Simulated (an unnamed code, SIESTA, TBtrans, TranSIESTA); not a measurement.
# Transport through C3 chain between two Re chains (relaxed at zero bias, lead layers held), part 3 of 5

A study of how the conductance of C3 chain between two Re chains (relaxed at zero bias, lead layers held) changes with the level of theory. The current runs along the third cell vector; the first and last atoms are layers of the leads.

SIESTA 5.4.2, the unnamed code, TranSIESTA 5.4.2 and TBtrans 5.4.2; PBE, numerical atomic orbitals (DZP), PseudoDojo norm-conserving files converted to PSML; other levels are named step by step (the session's first sound run).

So far, transmission at the Fermi level: step 3 (the same cell by plane waves) 2.00.

## Step 5: The junction at zero bias, case PBE, DZP

This step: PBE, numerical atomic orbitals (DZP), PseudoDojo norm-conserving files converted to PSML; open system by non-equilibrium Green functions (TranSIESTA 5.4.2).

System of this step: C3 chain between two Re chains as built, then relaxed. The cell holds 15 atoms: 12 Re and 3 C. Its edges and angles: a = 9.000 Å, b = 9.000 Å, c = 30.733 Å, α = 90.0°, β = 90.0°, γ = 90.0°. Regions: left electrode layer, 4 atoms (4 Re); scattering region, 7 atoms (4 Re and 3 C); right electrode layer, 4 atoms (4 Re). Vacuum lies along a and b. The structure's axis is c.

Now the junction itself. A periodic cycle gives a start, then the density is found from Green functions with open boundaries, summed on a complex contour that starts below the deepest valence shell.

Input file DEV.fdf:

```
SystemLabel DEV
NumberOfAtoms 15
NumberOfSpecies 2
%block ChemicalSpeciesLabel
  1 75 Re
  2 6 C
%endblock ChemicalSpeciesLabel
LatticeConstant 1.0 Ang
%block LatticeVectors
  9.000000 0.000000 0.000000
  0.000000 9.000000 0.000000
  0.000000 0.000000 30.733000
%endblock LatticeVectors
AtomicCoordinatesFormat Ang
%block AtomicCoordinatesAndAtomicSpecies
  4.500000 4.500000 1.125000 1
  4.500000 4.500000 3.375000 1
  4.500000 4.500000 5.625000 1
  4.500000 4.500000 7.875000 1
  4.500000 4.500000 10.083903 1
  4.500000 4.500000 12.218098 1
  4.500000 4.500000 14.071458 2
  4.500000 4.500000 15.366740 2
  4.500000 4.500000 16.661819 2
  4.500000 4.500000 18.515355 1
  4.500000 4.500000 20.649382 1
  4.500000 4.500000 22.858000 1
  4.500000 4.500000 25.108000 1
  4.500000 4.500000 27.358000 1
  4.500000 4.500000 29.608000 1
%endblock AtomicCoordinatesAndAtomicSpecies
XC.Functional GGA
XC.Authors PBE
PAO.BasisSize DZP
PAO.EnergyShift 0.01 Ry
PAO.SplitNorm 0.15
Mesh.Cutoff 300 Ry
ElectronicTemperature 300 K
Spin non-polarized
MaxSCFIterations 200
SCF.MustConverge true
SCF.DM.Tolerance 0.002
SCF.H.Tolerance 0.03 eV
TS.SCF.DM.Tolerance 0.0001
TS.SCF.H.Tolerance 2.205e-04 Ry
SCF.Mixer.Method Pulay
SCF.Mixer.Weight 0.1
SCF.Mixer.History 10
WriteMullikenPop 1
%block kgrid.MonkhorstPack
  1 0 0 0.0
  0 1 0 0.0
  0 0 5 0.0
%endblock kgrid.MonkhorstPack
%block TS.Elecs
  Left
  Right
%endblock TS.Elecs
%block TS.Elec.Left
  HS ELEC.TSHS
  DM-init bulk
  chemical-potential Left
  semi-inf-direction -A3
  electrode-position 1
  bulk true
  Eta 0.0001 eV
  Out-of-core true
  tbt.Out-of-core false
%endblock TS.Elec.Left
%block TS.Elec.Right
  HS ELEC.TSHS
  DM-init bulk
  chemical-potential Right
  semi-inf-direction +A3
  electrode-position end -1
  bulk true
  Eta 0.0001 eV
  Out-of-core true
  tbt.Out-of-core false
%endblock TS.Elec.Right
%block TS.ChemPots
  Left
  Right
%endblock TS.ChemPots
%block TS.ChemPot.Left
  mu V/2
  contour.eq
    begin
      C-Left
      T-Left
    end
%endblock TS.ChemPot.Left
%block TS.Contour.C-Left
  part circle
  from -110.0 eV + V/2 to -10 kT + V/2
  points 40
  method g-legendre
%endblock TS.Contour.C-Left
%block TS.Contour.T-Left
  part tail
  from prev to inf
  points 10
  method g-fermi
%endblock TS.Contour.T-Left
%block TS.ChemPot.Right
  mu -V/2
  contour.eq
    begin
      C-Right
      T-Right
    end
%endblock TS.ChemPot.Right
%block TS.Contour.C-Right
  part circle
  from -110.0 eV - V/2 to -10 kT - V/2
  points 40
  method g-legendre
%endblock TS.Contour.C-Right
%block TS.Contour.T-Right
  part tail
  from prev to inf
  points 10
  method g-fermi
%endblock TS.Contour.T-Right
TS.Elecs.Neglect.Principal true
TS.Contours.Eq.Pole 2.5 eV
%block TS.Contours.nEq
  neq
%endblock TS.Contours.nEq
%block TS.Contour.nEq.neq
  part line
  from -|V|/2 - 5 kT to |V|/2 + 5 kT
  delta 0.02 eV
  method mid-rule
%endblock TS.Contour.nEq.neq
SaveElectrostaticPotential true
DM.UseSaveDM true
SolutionMethod transiesta
TS.Voltage 0 eV
TS.SCF.dQ.Converge false
TS.Contours.nEq.Eta 0.005 eV
```

The run is started by

```bash
$ OMP_NUM_THREADS=1 mpirun -n 4 siesta DEV.fdf > dzp.scf0.out
```

Output:

```text
[set-up: chosen lines alone; mixer, timer, moment and ruler lines and repeats of a warning are left out throughout]
                           *  WELCOME TO SIESTA  *
reinit: Reading from file DEV.fdf
reinit: System Label: DEV
Semicore shell(s) with  8 electrons included in the valence for Re
# WARNING: This information might be incomplete!
siesta: System type = chain
initatomlists: Number of atoms, orbitals, and projectors:     15   267   408
redata: Spin configuration                          = none
redata: Mesh Cutoff                                 =   300.0000 Ry
redata: Max. number of SCF Iter                     =      200
Total number of electrons:   192.000000
siesta: k-grid: Number of k-points = 3
ts: Voltage                                         =    0.0000 Volts
ts: Electronic temperature                          =  300.000000 K
ts: Solution method                                 =    BTD
ts:           >> Electrodes <<
ts: >> Left
ts:   Semi-infinite direction for electrode         = negative wrt. E3
ts:   Chemical shift                                =    0.000000 eV
ts:   Electronic temperature                        =  300.000000 K
ts:   Bulk H, S in electrode region                 =    T
ts: >> Right
ts:   Semi-infinite direction for electrode         = positive wrt. E3
ts:   Chemical shift                                =    0.000000 eV
ts:   Electronic temperature                        =  300.000000 K
ts:   Bulk H, S in electrode region                 =    T
ts:            >> Residual contour <<
ts:    Number of poles                              =   16
ts:          >> Equilibrium contour <<
 Left principal cell is perfect!
 Right principal cell is perfect!
Attempting to read DM, EDM from TSDE file... Failed...
Attempting to read DM from file... Failed...
transiesta: Initialization run using siesta
InitMesh: MESH = 96 x 96 x 324 = 2985984
InitMesh: Mesh cutoff (required, used) =   300.000   307.172 Ry
[...]
iscf     Eharris(eV)        E_KS(eV)     FreeEng(eV)     dDmax    Ef(eV) dHmax(eV)
   scf:    1   -28462.669673   -28653.978306   -28654.089471  1.869051 -1.824861 51.337708
   scf:    2   -27340.893604   -28311.569262   -28311.607217  1.272006 -1.461289120.322279
   scf:    3   -28571.138694   -28708.095967   -28708.132759  1.195945 -2.374963 21.610643
   scf:    4   -28639.625547   -28710.127988   -28710.173076  0.771566 -2.445187 24.108302
   scf:    5   -28710.073606   -28724.879772   -28724.976647  0.332211 -2.804604 21.283627
   scf:    6   -28735.572122   -28733.742416   -28733.838131  0.205568 -2.959144 12.851819
   scf:    7   -28725.764146   -28732.566809   -28732.661710  0.191203 -3.700883  8.547492
   scf:    8   -28736.136088   -28735.188665   -28735.287298  0.088291 -3.757797  6.793216
   scf:    9   -28740.045717   -28738.857765   -28738.949452  0.100198 -3.783725  2.879811
   scf:   10   -28739.048454   -28739.125928   -28739.215144  0.044664 -3.879347  1.119938
   scf:   11   -28739.167541   -28739.153661   -28739.240784  0.006285 -3.877886  0.458547
   scf:   12   -28739.051331   -28739.139069   -28739.218260  0.020007 -3.908687  1.155567
   scf:   13   -28739.183109   -28739.164772   -28739.243690  0.007715 -3.907654  0.722175
   scf:   14   -28739.184547   -28739.183056   -28739.262336  0.007393 -3.906466  0.066184
   scf:   15   -28739.182995   -28739.183146   -28739.262610  0.002074 -3.906579  0.032754
   scf:   16   -28739.183217   -28739.183279   -28739.262780  0.001649 -3.905958  0.032359
   scf:   17   -28739.183040   -28739.183256   -28739.263018  0.001419 -3.902746  0.035328
   scf:   18   -28739.183065   -28739.183250   -28739.263117  0.001464 -3.901995  0.039670
   scf:   19   -28739.183074   -28739.183254   -28739.263083  0.000679 -3.902552  0.046115
   scf:   20   -28739.183017   -28739.183178   -28739.263193  0.000995 -3.901159  0.007255
SCF Convergence by DM+H criterion
max |DM_out - DM_in|         :     0.0009951399
max |H_out - H_in|      (eV) :     0.0072549905
SCF cycle converged after 20 iterations
[...]
*  WELCOME TO TRANSIESTA  *
[...]
transiesta: Initializing bulk DM in electrodes.
[...]
transiesta: Charge distribution, target =    192.00000
Total charge                  [Q]  :    192.03283
Device                        [D]  :     70.68457
Left                          [E1] :    58.66412
Left                 / device [C1] :     1.34193
Right                         [E2] :    58.66412
Right                / device [C2] :     1.34220
Other                         [O]  :      1.33588
Excess charge                [dQ]  :  3.28281E-02
ts-q:         D        E1        C1        E2        C2         dQ
ts-q:    71.550    58.664     1.115    58.664     1.114  0.444E+00
[...]
iscf     Eharris(eV)        E_KS(eV)     FreeEng(eV)     dDmax    Ef(eV) dHmax(eV)
ts-scf:    1   -34790.392760   -34791.789513   -34791.789513  0.248103 -3.901159  3.093682
ts-q:    70.142    58.664     1.045    58.664     1.043 -0.111E+01
ts-scf:    2   -34756.228043   -34777.633769   -34777.633769  0.150264 -3.901159  7.885348
ts-q:    71.237    58.664     1.103    58.664     1.101  0.105E+00
ts-scf:    3   -34795.556811   -34788.214905   -34788.214905  0.136022 -3.901159  1.972867
ts-q:    71.123    58.664     1.108    58.664     1.107  0.193E-02
ts-scf:    4   -34789.166336   -34788.802163   -34788.802163  0.053751 -3.901159  0.371423
ts-q:    71.126    58.664     1.153    58.664     1.151  0.933E-01
ts-scf:    5   -34793.783748   -34791.319803   -34791.319803  0.035325 -3.901159  0.725533
ts-q:    71.086    58.664     1.154    58.664     1.154  0.581E-01
ts-scf:    6   -34791.547865   -34791.434453   -34791.434453  0.009073 -3.901159  0.333133
ts-q:    71.070    58.664     1.155    58.664     1.154  0.427E-01
ts-scf:    7   -34791.570860   -34791.502794   -34791.502794  0.004592 -3.901159  0.143042
ts-q:    71.048    58.664     1.158    58.664     1.158  0.283E-01
ts-scf:    8   -34792.379568   -34791.941934   -34791.941934  0.004428 -3.901159  0.099838
ts-q:    71.049    58.664     1.160    58.664     1.159  0.318E-01
ts-scf:    9   -34791.714574   -34791.829098   -34791.829098  0.005394 -3.901159  0.128542
ts-q:    71.049    58.664     1.160    58.664     1.160  0.326E-01
ts-scf:   10   -34791.897875   -34791.863685   -34791.863685  0.002518 -3.901159  0.085725
ts-q:    71.046    58.664     1.161    58.664     1.160  0.312E-01
ts-scf:   11   -34792.167904   -34792.015957   -34792.015957  0.001781 -3.901159  0.014544
ts-q:    71.041    58.664     1.161    58.664     1.160  0.263E-01
ts-scf:   12   -34791.775198   -34791.895563   -34791.895563  0.000932 -3.901159  0.034108
ts-q:    71.045    58.664     1.161    58.664     1.160  0.303E-01
ts-scf:   13   -34791.923925   -34791.909817   -34791.909817  0.000432 -3.901159  0.003934
ts-q:    71.045    58.664     1.161    58.664     1.160  0.304E-01
ts-scf:   14   -34791.915911   -34791.912866   -34791.912866  0.000031 -3.901159  0.002333
SCF Convergence by DM+H criterion
max |DM_out - DM_in|         :     0.0000310688
max |H_out - H_in|      (eV) :     0.0023331639
     Q(TS) - Q(dev)          :     0.0304411747
SCF cycle converged after 14 iterations
[...]
siesta: E_KS(eV) =           -28739.6670
[...]
Max    5.106128    constrained
[...]
Max    5.106128    constrained
[...]
transiesta: Charge distribution, target =    192.00000
Total charge                  [Q]  :    192.03044
Device                        [D]  :     71.04541
Left                          [E1] :    58.66412
Left                 / device [C1] :     1.16090
Right                         [E2] :    58.66412
Right                / device [C2] :     1.16000
Other                         [O]  :      1.33588
Excess charge                [dQ]  :  3.04412E-02
[...]
siesta: Final energy (eV):
siesta:  Band Struct. =   -5929.981313
siesta:       Kinetic =    8180.541171
siesta:       Hartree =   21738.020189
siesta:         Edftu =       0.000000
siesta:       Eso     =       0.000000
siesta:    Ext. field =       0.000000
siesta:         Exch. =   -5415.262371
siesta:         Corr. =    -377.874639
siesta:     Bulk bias =       0.000000
siesta:   Exch.-corr. =   -5793.137009
siesta:  Ion-electron =  -53294.433895
siesta:       Ion-ion =     429.342517
siesta:       Ekinion =       0.000000
siesta: D3 dispersion =       0.000000
siesta:         Total =  -28739.667027
ts:         E-dN  =       0.000000
ts:     Band Stru =   -2091.679829
ts:       Kinetic =    2955.944637
ts:      Ion-elec =  -54122.083200
ts:         Total =  -34791.912866
siesta:         Fermi =      -3.901159
siesta: Atomic forces (eV/Ang):
siesta:      1    0.000000    0.000000    0.002780
siesta:      2    0.000000    0.000000   -0.007979
siesta:      3    0.000000   -0.000000   -0.089151
siesta:      4   -0.000000   -0.000000    3.240446
siesta:      5   -0.000000    0.000000   -5.090691
siesta:      6    0.000000   -0.000000   -0.092899
siesta:      7    0.000000    0.000000    0.080858
siesta:      8   -0.000000    0.000000   -0.009483
siesta:      9    0.000000    0.000000   -0.068766
siesta:     10   -0.000000    0.000000    0.081944
siesta:     11    0.000000   -0.000000    5.106128
siesta:     12    0.000000    0.000000   -3.249512
siesta:     13    0.000000   -0.000000    0.087148
siesta:     14    0.000000   -0.000000    0.008067
siesta:     15   -0.000000    0.000000   -0.002692
siesta: ----------------------------------------
siesta:    Tot    0.000000   -0.000000   -0.003804
[...]
WARNING: BASIS_ENTHALPY and BASIS_HARRIS_ENTHALPY files are deprecated. They will be removed in future releases.
[...]
Mulliken Atomic Populations:
Atom #   charge [q] valence [e]  Species
     1    -0.000001   15.000001  Re
     2     0.000001   14.999999  Re
     3    -0.002518   15.002518  Re
     4     0.090004   14.909996  Re
     5    -0.093668   15.093668  Re
     6     0.218262   14.781738  Re
     7    -0.247154    4.247154  C
     8     0.039761    3.960239  C
     9    -0.247149    4.247149  C
    10     0.218142   14.781858  Re
    11    -0.094059   15.094059  Re
    12     0.090469   14.909531  Re
    13    -0.002532   15.002532  Re
    14    -0.000001   15.000001  Re
    15     0.000001   14.999999  Re
--------------------
 Total    -0.030441
[...]
dhscf: Vacuum level (max, mean) =    0.593499    0.153853 eV
[...]
Job completed
Job completed
```

This step gave:

| Item | Value |
| --- | --- |
| orbitals | 267 |
| excess charge of the open region | 0.0304 e |

The open region is not held to a fixed charge; it ends 0.030 electron over neutrality, which can shift levels.

## Step 6: T(E) at 0 V, case PBE, DZP

This step: PBE, numerical atomic orbitals (DZP), PseudoDojo norm-conserving files converted to PSML; open system by non-equilibrium Green functions (TBtrans 5.4.2).

With the Hamiltonian fixed, the transmission follows on an energy grid along the real axis; no further self-consistency is needed.

Input file TBT.fdf:

```
TS.Voltage 0 eV
%block TBT.k
  1 0 0 0.0
  0 1 0 0.0
  0 0 1 0.0
%endblock TBT.k
%block TBT.Contour.line
  from -2.0125 eV to 2.0125 eV
  delta 0.025 eV
  method mid-rule
%endblock TBT.Contour.line
TBT.T.Bulk true
TBT.DOS.Gf true
TBT.T.Eig 3
TBT.Elecs.Eta 0.0001 eV
TBT.DOS.A true
TBT.Current.Orb true
%include DEV.fdf
```

The run is started by

```bash
$ OMP_NUM_THREADS=1 mpirun -n 4 tbtrans TBT.fdf > dzp.tbt0.out
```

Output:

```text
[set-up: chosen lines alone; mixer, timer, moment and ruler lines and repeats of a warning are left out throughout]
                           *  WELCOME TO TBtrans  *
reinit: Reading from file TBT.fdf
reinit: System Label: DEV
tbt: Number of transport k-points = 1
tbt: Electronic temperature (reference)             =  300.0000 K
tbt: No applied bias
tbt:           >> Electrodes <<
tbt: >> Left
tbt:   Chemical shift                               =    0.000000 eV
tbt:   Electronic temperature                       =  300.000000 K
tbt:   Electrode self-energy imaginary Eta          =  0.1000E-03 eV
tbt: >> Right
tbt:   Chemical shift                               =    0.000000 eV
tbt:   Electronic temperature                       =  300.000000 K
tbt:   Electrode self-energy imaginary Eta          =  0.1000E-03 eV
ts:              >> TBtrans contour <<
 Left principal cell is perfect!
 Right principal cell is perfect!
Region (7): [A]-device
  [ 5 -- 11 ]
  [ 1 -- 4 ]
  [ 5 -- 8 ]
  [ 12 -- 15 ]
  [ 8 -- 11 ]
Region (3): [TRI] device region
tbt: Estimated file size of DEV.TBT.nc: 6.093 MB
[...]
Currents (ensure entire Fermi function window):
Left -> Right, V [V] / I [A]:  0.00000     V /  0.00000     A
Left -> Right, V [V] / P [W]:  0.00000     V /  0.00000     W
```

This step gave:

| Item | Value |
| --- | --- |
| transmission at the Fermi level | 1.986 |
| open channels of the lead | 5.998 |
| conductance | 1.986 G₀ |
| thermopower | 0.7849 μV/K |

One spin. Transmission against energy, zero at the Fermi level:

| energy (eV) | transmission |
| --- | --- |
| -2.000 | 1.08 |
| -1.800 | 1.18 |
| -1.600 | 1.30 |
| -1.400 | 1.45 |
| -1.200 | 1.60 |
| -1.000 | 1.74 |
| -0.800 | 1.86 |
| -0.600 | 1.95 |
| -0.400 | 2.00 |
| -0.250 | 2.01 |
| -0.200 | 2.01 |
| 0.000 | 1.99 |
| 0.200 | 1.93 |
| 0.400 | 1.85 |
| 0.600 | 1.77 |
| 0.800 | 1.68 |
| 1.000 | 1.59 |
| 1.200 | 1.50 |
| 1.400 | 1.42 |
| 1.600 | 1.35 |
| 1.800 | 1.27 |
| 2.000 | 1.18 |

Mulliken DOS an atom, one spin over height of the atomic layer and energy from the Fermi level.

Ten even steps from '_' (0.07 states/eV) to '@' (2.12 states/eV), each cell a mean:
```
..__________..
--..______..--
::..______..::
::..______..::
::..______..::
%%==______==%%
@@**______**@@
**++______++**
==**______**==
::**______**::
..++______++..
..++______++..
..++______++..
..++______++..
::==______==::
====______====
##++______++##
::::______::::
__..______..__
....______....
....______....
....______....
```
Columns: height of the atomic layer (Å) from 10.1 to 20.6 (not evenly spaced); rows upwards: energy from the Fermi level (eV) from -2 to 2.

One spin. The open channels of the lead by energy, zero at the Fermi level:

energy (eV), open channels of the lead and a bar from the least value:
```
   -2.000       4.00 ##########
   -1.800       4.00 ##########
   -1.600       4.00 ##########
   -1.400       4.00 ##########
   -1.200       4.00 ##########
   -1.000       6.00 ##############################
   -0.800       6.00 ##############################
   -0.600       6.00 ##############################
   -0.400       6.00 ##############################
   -0.200       6.00 ##############################
    0.000       6.00 ##############################
    0.200       6.00 ##############################
    0.400       6.00 ##############################
    0.600       6.00 ##############################
    0.800       6.00 ##############################
    1.000       5.99 ##############################
    1.200       4.00 ##########
    1.400       4.00 ##########
    1.600       4.00 ##########
    1.800       4.00 ##########
    2.000       3.00
```

One spin; device region. The density of states, device by energy, zero at the Fermi level; read off at these points:

| energy (eV) | density of states, device (states/eV) |
| --- | --- |
| -2.00 | 2.26 |
| -1.90 | 2.14 |
| -1.80 | 2.05 |
| -1.70 | 1.99 |
| -1.60 | 1.94 |
| -1.50 | 1.90 |
| -1.40 | 1.88 |
| -1.30 | 1.86 |
| -1.20 | 1.85 |
| -1.10 | 6.28 |
| -1.08 | 6.58 |
| -1.00 | 5.64 |
| -0.90 | 4.82 |
| -0.80 | 4.33 |
| -0.70 | 4.01 |
| -0.60 | 3.78 |
| -0.50 | 3.62 |
| -0.40 | 3.52 |
| -0.30 | 3.47 |
| -0.20 | 3.47 |
| -0.10 | 3.54 |
| 0.00 | 3.67 |
| 0.10 | 3.86 |
| 0.20 | 4.11 |
| 0.30 | 4.41 |
| 0.40 | 4.77 |
| 0.50 | 5.18 |
| 0.60 | 5.66 |
| 0.70 | 6.24 |
| 0.80 | 6.97 |
| 0.90 | 7.97 |
| 0.98 | 8.70 |
| 1.00 | 8.52 |
| 1.10 | 2.10 |
| 1.20 | 2.15 |
| 1.30 | 2.22 |
| 1.40 | 2.29 |
| 1.50 | 2.38 |
| 1.60 | 2.47 |
| 1.70 | 2.57 |
| 1.80 | 2.60 |
| 1.90 | 1.35 |
| 2.00 | 1.24 |

The eigenchannel transmission by energy, zero at the Fermi level:

| energy (eV) | channel 1 = channel 2 | channel 3 |
| --- | --- | --- |
| -2.000 | 0.526 | 0.0236 |
| -1.900 | 0.550 | 0.0228 |
| -1.800 | 0.578 | 0.0222 |
| -1.700 | 0.608 | 0.0216 |
| -1.600 | 0.641 | 0.0210 |
| -1.500 | 0.677 | 0.0205 |
| -1.400 | 0.714 | 0.0200 |
| -1.300 | 0.752 | 0.0195 |
| -1.200 | 0.790 | 0.0190 |
| -1.100 | 0.827 | 0.0185 |
| -1.000 | 0.862 | 0.0181 |
| -0.900 | 0.895 | 0.0176 |
| -0.800 | 0.924 | 0.0172 |
| -0.700 | 0.949 | 0.0168 |
| -0.600 | 0.969 | 0.0164 |
| -0.500 | 0.984 | 0.0160 |
| -0.400 | 0.994 | 0.0155 |
| -0.300 | 0.999 | 0.0151 |
| -0.200 | 0.999 | 0.0147 |
| -0.100 | 0.995 | 0.0143 |
| 0.000 | 0.986 | 0.0139 |
| 0.100 | 0.974 | 0.0136 |
| 0.200 | 0.959 | 0.0132 |
| 0.300 | 0.941 | 0.0128 |
| 0.400 | 0.921 | 0.0124 |
| 0.500 | 0.900 | 0.0120 |
| 0.600 | 0.878 | 0.0117 |
| 0.700 | 0.855 | 0.0113 |
| 0.800 | 0.833 | 0.0110 |
| 0.900 | 0.810 | 0.0106 |
| 1.000 | 0.788 | 0.0103 |
| 1.100 | 0.766 | 0.00996 |
| 1.200 | 0.745 | 0.00962 |
| 1.300 | 0.725 | 0.00928 |
| 1.400 | 0.706 | 0.00892 |
| 1.500 | 0.687 | 0.00854 |
| 1.600 | 0.669 | 0.00810 |
| 1.700 | 0.651 | 0.00752 |
| 1.800 | 0.633 | 0.00660 |
| 1.900 | 0.613 | 0.00478 |
| 2.000 | 0.589 | 0.00602 |

The conductance is 1.99 G0. The largest eigenchannels at the Fermi level pass 0.99 and 0.99. By hand: With G0 = 2e²/h = 77.48 µS, G = 1.99 × 77.48 µS = 154 µS, a resistance of 6.50 kΩ. Mott's formula S = −(π²k²T/3e) d ln T/dE has the factor 7.33 µV/K × eV at 300 K; T(−0.05 eV) = 1.996 and T(+0.05 eV) = 1.975 give a slope of -0.108 per eV and S ≈ 0.790 µV/K, against 0.785 from the full integral. The shot noise follows from the channels: F = ΣT(1 − T)/ΣT = 0.0409 / 1.99 = 0.021.

(Part 3 of 5 ends here.)

[Logs are printed without paths, hosts, clocks, repeated set-up lines and the standing remarks that a program may print on its own settings, such as how far it seeks lower states.]

[Hosts, paths, dates, database ids (printed as entryN), source tags and the programs' standing remarks are cut or masked in the printed files.]

[The hand estimate by Mott's formula is printed only where it lies within 25 % of the full integral.]
